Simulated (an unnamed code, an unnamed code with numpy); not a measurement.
## AlGaN2 ([0001] superlattice of 1 + 1 bilayers, cell built by hand): Seebeck coefficient, 300 K against p-type doping, fitted and tested on a withheld row

The structure was built from a prototype and need not be the compound's stable phase.

System: AlGaN2 ([0001] superlattice of 1 + 1 bilayers, cell built by hand), 1 Ga, 1 Al and 2 N in the cell, space group P3m1. Cell as run: a = 3.143, b = 3.143, c = 5.093 Å, angles 90.0, 90.0, 120.0°, 4 atoms.

Method: DFT r2SCAN, scalar-relativistic, plane waves, PAW; PAW set soft_1 (unnamed code). Settings shared by all rows: cutoff 600 eV. Semilocal functionals usually give gaps that are too small, and light masses that are too light along with them. Spin–orbit coupling is left out, which can shift and split bands of the heavier elements. The cell was built by hand with ideal stacking and relaxed free-standing, without a substrate.

Boltzmann transport in rigid bands with a constant relaxation time, without phonon drag. Mean of the diagonal.

Results; the value marked ? is withheld:

| p-type doping (cm⁻³) | Seebeck coefficient, 300 K (μV/K) |
| --- | --- |
| 1.000e17 | 829.1 |
| 1.000e18 | 630.7 |
| 3.000e18 | 536.2 |
| 1.000e19 | 432.7 |
| 3.000e19 | ? |
| 1.000e20 | 238.7 |
| 3.000e20 | 154.2 |
| 1.000e21 | 86.7 |

**Question.** What Seebeck coefficient, 300 K should the row at p-type doping = 3.000e19 cm⁻³ hold? Fit a suitable law to the other rows.

**Law.** For a non-degenerate semiconductor the Seebeck coefficient moves by (k/e) ln 10 = 198 μV/K for each decade of carriers, a straight line in log10 n. Only rows with |S| over 200 μV/K (a picked bound, near the onset of degeneracy) and past any maximum of |S| are used. In symbols, S = c0 + c1 log10 n, with Seebeck coefficient, 300 K in μV/K.

**Fit.** Least squares on 5 rows: the means are 18.4954 for log10 n and 533.48 for the value; the sums about the means are Sxx = 5.00042 and Sxy = -984.663. So c1 = Sxy/Sxx = -196.916 and c0 = 533.48 − c1 × 18.4954 = 4175.52.

| p-type doping (cm⁻³) | log10 n | computed | fit | computed − fit |
| --- | --- | --- | --- | --- |
| 1.000e17 | 17 | 829.1 | 827.95 | 1.15 |
| 1.000e18 | 18 | 630.7 | 631.03 | -0.33 |
| 3.000e18 | 18.477 | 536.2 | 537.10 | -0.90 |
| 1.000e19 | 19 | 432.7 | 434.12 | -1.42 |
| 1.000e20 | 20 | 238.7 | 237.20 | 1.50 |

The slope is -197 μV/K a decade, 99 % of the non-degenerate 198.

**Prediction.** At p-type doping = 3.000e19 cm⁻³, log10 n = 19.477, so the law predicts 340.19 μV/K. The computed value is 339.0 μV/K, 1.19 below the prediction (0.3 % of it). The row lies between fitted rows, so this is an interpolation. The miss is about equal to the rms residual of the fit, 1.14.

Measured cost of this study's runs, whether or not they are used above (unnamed code, r2SCAN, AlGaN2, 4 atoms, cutoff 600 eV), all on 4 threads of AMD EPYC (Zen 3), shared host:

| run | k-mesh | dense mesh | runs | wall time |
| --- | --- | --- | --- | --- |
| SCF | 6×6×4 | – | 1 | 4.9 s |
| cell relaxation | 9×9×4 | – | 3 | 22 to 44 s each |
| SCF, dense-mesh levels and bands, from a saved state | 9×9×4 | 12×12×8 | 1 | 17 s |
| SCF and states at listed k-points, from a saved state | 9×9×4 | – | 1 | 15 s |

Each time is that of one step. Some steps read the files of earlier runs, which need not all be listed here.

[Hosts, paths, dates, database ids (printed as entryN), source tags and the programs' standing remarks are cut or masked in the printed files.]
